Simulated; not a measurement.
# Calculated records

**Stack of F-SiSi-F chair under VSi2As4, shifted by a third of the diagonal in a perpendicular field**

The cell holds 11 atoms: 2 F, 4 Si, 4 As and 1 V. Its edges and angles: a = 3.742 Å, b = 3.712 Å, c = 35.176 Å, α = 90.0°, β = 90.0°, γ = 119.7°. Regions: layer 1: F-SiSi-F chair, 4 atoms (2 F and 2 Si); layer 2: VSi2As4, 7 atoms (4 As, 2 Si and 1 V). Vacuum lies along c.

| Property | Result |
| --- | --- |
| method | plane-wave DFT, PBE+U-D3(BJ), built-in PAW (and 1 further level or step) |
| program | unnamed code |
| settings of one run | cutoff 420 eV, 18×18×1 k-mesh, Fermi-Dirac occupations, smearing width 0.02585 eV, collinear spin, 2 layers, PAW set soft 2, Hubbard terms V d U_eff 4 eV, starting moments -0 -0 -0 -0 -0.02 -0 -0.12 2.25 -0.12 -0 -0.02 μB |
| cost | 6 runs, 1.9 h in all on 8 threads of Arm Neoverse V2, shared host (the runs of this entry) |
| notes | The run is spin-polarised, with a total moment of 2.00 μB a cell (absolute 3.24). The program’s warnings: filled band counts differ across k points, look outside group and magnetic order left open by machine. There is no gap over 0.03 eV, with or without the field. Spin-orbit coupling is left out. The outer anions sit over the metal atoms, one of several polytypes of such layers and not the lowest for every compound. |
| gap without field | none |
| work function, upper face | 5.32 eV |
| step between the vacuum levels | -0.611 eV |
| equivalent conductor thickness, atoms held | 17.8 Å |

The induced dipole equals that of a perfect conductor 17.82 Å thick, while the outer atoms lie 17.18 Å apart. The two faces differ: the vacuum level above lies 0.61 eV lower than the one below.

[Hosts, paths, dates, database ids (printed as entryN), source tags and the programs' standing remarks are cut or masked in the printed files.]

[Maps of the electrostatic potential energy from the program leave out the sawtooth potential of an applied field or a dipole correction, so their vacuum need not be flat; planar profiles and work functions include it.]
